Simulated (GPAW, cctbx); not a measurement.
# How far are the atoms of LiCu2AuF6 from free atoms?

Aim: compute the bonding part of the density of LiCu2AuF6, find which reflections carry it, and see how it biases an ordinary refinement.

The start was made by putting kin elements into a known structure type; the compound need not exist, or be stable, in this form. All numbers below are calculated.

### 1. Find the equilibrium geometry

The density hangs on the geometry, so cell and atoms are relaxed first, with the symmetry held. The cutoff is set higher than for the density because stress converges slowly with plane waves.

Settings: GPAW 26.7.0, PBE, 900 eV, 3×3×3 k-points, Fermi–Dirac width 0.05 eV, BFGS to 0.03 eV/Å.

```text
cell
1.0
     0.000000000    3.774500000    3.774500000
     3.774500000    0.000000000    3.774500000
     3.774500000    3.774500000    0.000000000
Au Cu F Li
1 2 6 1
Direct
0.000000000 0.000000000 0.000000000
0.250000000 0.250000000 0.250000000
0.750000000 0.750000000 0.750000000
0.753700000 0.753700000 0.246300000
0.753700000 0.246300000 0.753700000
0.246300000 0.753700000 0.246300000
0.246300000 0.753700000 0.753700000
0.246300000 0.246300000 0.753700000
0.753700000 0.246300000 0.246300000
0.500000000 0.500000000 0.500000000
```

```console
$ OMP_NUM_THREADS=1 mpirun -n 4 gpaw python run.py > gpaw.log
```

```text
BFGS:    0      -28.393337        6.520251
BFGS:    1      -31.303804        2.638795
BFGS:    2      -32.062668        1.268220
BFGS:    3      -32.176412        1.140111
...
BFGS:    8      -33.321726        0.281861
BFGS:    9      -33.333415        0.041611
BFGS:   10      -33.331401        0.005595
cell  5.7247 5.7247 5.7247  60.00 60.00 60.00
volume 132.662 A^3, largest force 0.000 eV/A, largest stress 0.07 GPa
```

The cell moved far, while the k-mesh and basis were chosen for the start, so the final shape may be somewhat biased.

After 10 steps the volume has changed by +23.3 % and the energy by -4.938 eV; the largest stress left is 0.07 GPa. It took 2.6 min on 4 cores of Intel(R) Xeon(R) Platinum 8488C (Sapphire Rapids) (shared host), peak memory 1.6 GiB.

Relaxed structure: Fm-3m (no. 225), a = 8.0960 Å, b = 8.0960 Å, c = 8.0960 Å, α = 90.00°, β = 90.00°, γ = 90.00°.

```
atom  mult.    x    y       z
 Au1      4    0    0       0
 Cu1      8  1/4  3/4     3/4
  F1     24    0    0  0.7372
 Li1      4  1/2    0       0
```

### 2. Density and charge transfer

X-rays see the whole electron density, so the PAW density is rebuilt with its core regions. Subtracting spherical free atoms from the same code cancels the cores and leaves the deformation density Δρ, the part due to bonding.

Settings: PBE, 550 eV, 4×4×4 k-points, Fermi–Dirac width 0.05 eV; primitive cell of 10 atoms.

```console
$ OMP_NUM_THREADS=1 mpirun -n 4 gpaw python run.py > gpaw.log
```

```text
|iter:   1|       0s |  -41.555320 | -0.41 |       |
|iter:   2|       0s |  -38.889916 | -1.42 | -1.00 |
|iter:   3|       1s |  -39.162837 | -0.64 | -1.07 |
...
|iter:  12|       7s |  -32.621550c| -6.00 | -3.72 |
|iter:  13|       8s |  -32.622266c| -6.89 | -3.80 |
|iter:  14|       8s |  -32.621984c| -7.76c| -4.25c|
```

```text
grid (64, 64, 64)  electrons 194.000  moved by bonding 2.097 e
deformation density beyond 0.5 A of the nuclei: max 0.283, min -0.535 e/A^3
atom        x       y       z   Voronoi charge  moment
Au1    0.0000  0.0000  0.0000      0.508       0.00
Cu2    0.2500  0.2500  0.2500      0.474       0.00
Cu3    0.7500  0.7500  0.7500      0.474       0.00
F 4    0.7373  0.7373  0.2627     -0.242       0.00
F 5    0.7373  0.2627  0.7373     -0.242       0.00
F 6    0.2627  0.7373  0.2627     -0.242       0.00
F 7    0.2627  0.7373  0.7373     -0.242       0.00
F 8    0.2627  0.2627  0.7373     -0.242       0.00
F 9    0.7373  0.2627  0.2627     -0.242       0.00
Li10   0.5000  0.5000  0.5000     -0.002       0.00
mean inner potential of superposed free atoms 13.167 V
total magnetic moment 0.000 muB
```

Deformation density in a plane through the shortest contact of the F atom at the origin, in 0.01 e/Å³ (clipped at ±99); x from -1.6 to 3.5 Å, y from 2.4 down to -2.4 Å:

```text
 12   4   0  -1  -1  -1  -1   0   4   9  -5   2   7   2   0  -1
 13   4   0  -1  -1  -1  -1   1   6  11   .   .  13   4   0  -1
  6   2   0  -1  -1  -1  -1   1   4  10   .   .  11   3   0  -1
  0  -1  -1   0   0   1   0   0   1   4   6   5   3   0   0   0
 -8  -4  -1   3   5   5   3   1   0   0   2   1   0   0   2   4
 -4 -10   1   8   4   .   9   4   0   0   .   0   0   2   5  10
-52 -23   2   7   .   .   .   5   2   .   .   .   0   3   8   .
 -4 -10   1   9   4   .  10   3   0   0   .   0   0   2   5   9
 -8  -4  -1   3   5   5   3   1   0   0   2   1   0   0   2   4
  0  -1  -1   0   0   1   0   0   1   4   6   6   3   1   0   0
  7   2   0  -1  -1  -1  -1   1   4  12   .   .  10   3   0  -1
 12   4   0  -1  -1  -1  -1   1   6  12   .   .  14   4   0  -1
 13   4   0  -1  -1  -1  -1   0   3   9  -5   4   6   2   0  -1
```

Atoms in or within 0.15 Å of the plane: F (0.0, 0.0), F (1.9, -1.9), F (1.9, 1.9), Li (1.9, 0.0) Å. Dots mark points within about 0.45 Å of a nucleus; large values next to them are atomic features.

F gains most (-0.24 e) and Au loses most (+0.51 e); F is the most electronegative element, but the order of the others doesn't follow electronegativity. Such charges fall far short of formal ones, since overlapping free atoms already put density on their neighbours. Along the shortest contact from the F atom at the map's origin, F–Li at 1.92 Å, Δρ is +0.03 e/Å³ at the midpoint and highest, +0.08, 0.65 Å from F (points within 0.5 Å of a nucleus left out): little sits at the middle, as in a polar contact, whose build-up shifts to the more electronegative atom. At the midpoints of other shortest contacts it is -0.06 (Au–F, 2.13 Å), 0.00 (F–F, 2.72 Å) and -0.02 (Cu–F, 2.86 Å) e/Å³. Point values carry grid noise of about 0.01 e/Å³. The run needed 14 iterations, 19 s.

### 3. From the density to structure factors

The Fourier components of Δρ, added to those of the free atoms, give the static X-ray structure factors; the Mott–Bethe relation turns them into the Fourier components V of the potential that fast electrons feel.

```text
static structure factors of the conventional cell: F in electrons, V (Mott-Bethe) in volts
   h  k  l      d  |F| table  |F| free   |F| DFT   change   |V| free  |V| DFT  change %
   1  1  1  4.6742   274.336   274.158   271.889   -2.269     2.370    2.798     18.1
   0  2  0  4.0480   156.257   156.178   158.558    2.379     1.804    1.467    -18.7
   0  2  2  2.8624   424.695   423.884   420.822   -3.062     4.668    4.885      4.6
   1  3  1  2.4410   264.668   264.508   264.115   -0.393     2.322    2.342      0.9
   2  2  2  2.3371    66.113    63.985    68.177    4.193     2.512    2.314     -7.9
   0  4  0  2.0240   574.019   571.563   574.416    2.854     7.104    7.003     -1.4
   1  3  3  1.8573   258.134   257.827   258.242    0.416     2.225    2.213     -0.6
   0  4  2  1.8103   126.901   127.623   127.836    0.213     1.065    1.059     -0.6
   2  4  2  1.6526   360.064   358.880   359.493    0.612     3.003    2.988     -0.5
   3  3  3  1.5581   252.877   252.530   253.134    0.604     2.157    2.145     -0.6
   1  5  1  1.5581   204.860   204.708   204.372   -0.336     1.252    1.259      0.6
   0  4  4  1.4312   475.552   474.287   475.287    1.000     5.208    5.191     -0.3
   1  5  3  1.3685   206.194   206.043   206.118    0.075     1.314    1.313     -0.1
   2  4  4  1.3493   113.622   113.884   113.920    0.036     0.750    0.750     -0.1
```

The largest X-ray change is +4.19 e on 222, 6.6 % of |F|. For electrons V goes as (Z − F)/g², so a change of F counts against Z − F, which is small at low angle and wherever the atoms' terms cancel: |V| of 020 moves by -18.7 % (1.80 to 1.47 V) against +1.5 % in |F|. The tabulated Hartree–Fock atoms differ from the free DFT atoms by up to 2.46 e, so the choice of reference atom matters too.

### 4. The functional ladder

The same geometry is run with other functionals, to see whether the bonding signal is larger than the spread between approximations. Free atoms are LDA for LDA and PBE otherwise; meta-GGAs and hybrids keep PBE cores. Any other changed setting is in the row's label.

```
   run  ΔF 222 (e)  ΔF 022 (e)  ΔF 040 (e)  q(F) (e)  moved (e)  time
   PBE      +4.193      -3.062      +2.854    -0.242      2.097  19 s
   LDA      +3.640      -3.058      +2.298    -0.236      1.970  21 s
r2SCAN      +4.742      -3.068      +3.576    -0.256      2.322  33 s
```

At the base's settings ΔF(222) spans +3.640 to +4.742 e, a spread of 26 % of the PBE value; over the three listed reflections the spread is at most 45 %, so the sign holds and the size hangs on the functional. Times are from shared hosts.

### 5. Refining ordinary atoms against data with bonding

Routine crystallography fits spherical atoms. To see the bias, intensities are simulated from tabulated atoms plus the DFT change ΔF, so that bonding alone can misfit (8656 reflections of the full sphere, merged to the counts below, to 0.4 Å, 0.5 % proportional noise plus counting noise, assumed isotropic U as listed, Δρ smeared by the mean U) and refined with cctbx over different ranges.

| range | data | R1 | GooF | U Au1 (true 0.0027) | U Cu1 (true 0.004) | U F1 (true 0.0057) | U Li1 (true 0.007) | largest shift (Å) | Δρ max, min (e/Å³) |
| --- | --- | --- | --- | --- | --- | --- | --- | --- | --- |
| all data | 267 | 0.0025 | 1.50 | 0.0027 | 0.0040 | 0.0056 | 0.0067 | 0.0002 | 0.32, -0.46 |
| low resolution, d > 0.84 | 40 | 0.0032 | 2.80 | 0.0027 | 0.0040 | 0.0057 | 0.0057 | 0.0015 | 0.13, -0.18 |
| high order, d < 0.75 | 212 | 0.0022 | 1.12 | 0.0027 | 0.0040 | 0.0056 | 0.0068 | 0.0002 | 0.27, -0.34 |
| occupancies free, d > 0.7 | 64 | 0.0025 | 2.03 | 0.0027 | 0.0041 | 0.0066 | 0.0062 | 0.0009 | 0.09, -0.28 |

With all data GooF is 1.50, so the misfit of spherical atoms stands above the noise; the top residual peak lies 0.03 Å from F and 1.89 Å from Li, on the atom. No U is off by more than 3 s.u. at low resolution. With Au1 held at 1 and the scale free, the other occupancies refine to Cu1 1.002(0.002), F1 1.022(0.004) and Li1 1.000(0.035), on sites that are all full: they absorb part of the misfit, and only ratios to the fixed site mean anything.

### 6. Answer

Bonding moves 2.10 e in the primitive cell of LiCu2AuF6 and changes the structure factors of the conventional cell in the table above by at most 4.19 e (222, 6.6 %). The shortest bond, F–Li, has Δρ = +0.03 e/Å³ at its midpoint, low for a shared bond; with the charge transfer this is a polar contact. At the base's settings ΔF(222) spans +3.640 to +4.742 e, a spread of 26 % of the PBE value; over the three listed reflections the spread is at most 45 %, so the sign holds and the size hangs on the functional. With all data GooF is 1.50, so the misfit of spherical atoms stands above the noise. Limits: static density, frozen cores, no spin–orbit coupling; no Hubbard U on Cu.

[Outputs are excerpts: Python notices, other lines and further rows are left out; steps that failed or that the build refused (PBEsol, TPSS) are not shown.]

[Logs are printed without paths, hosts, clocks, repeated set-up lines and the standing remarks that a program may print on its own settings, such as how far it seeks lower states.]
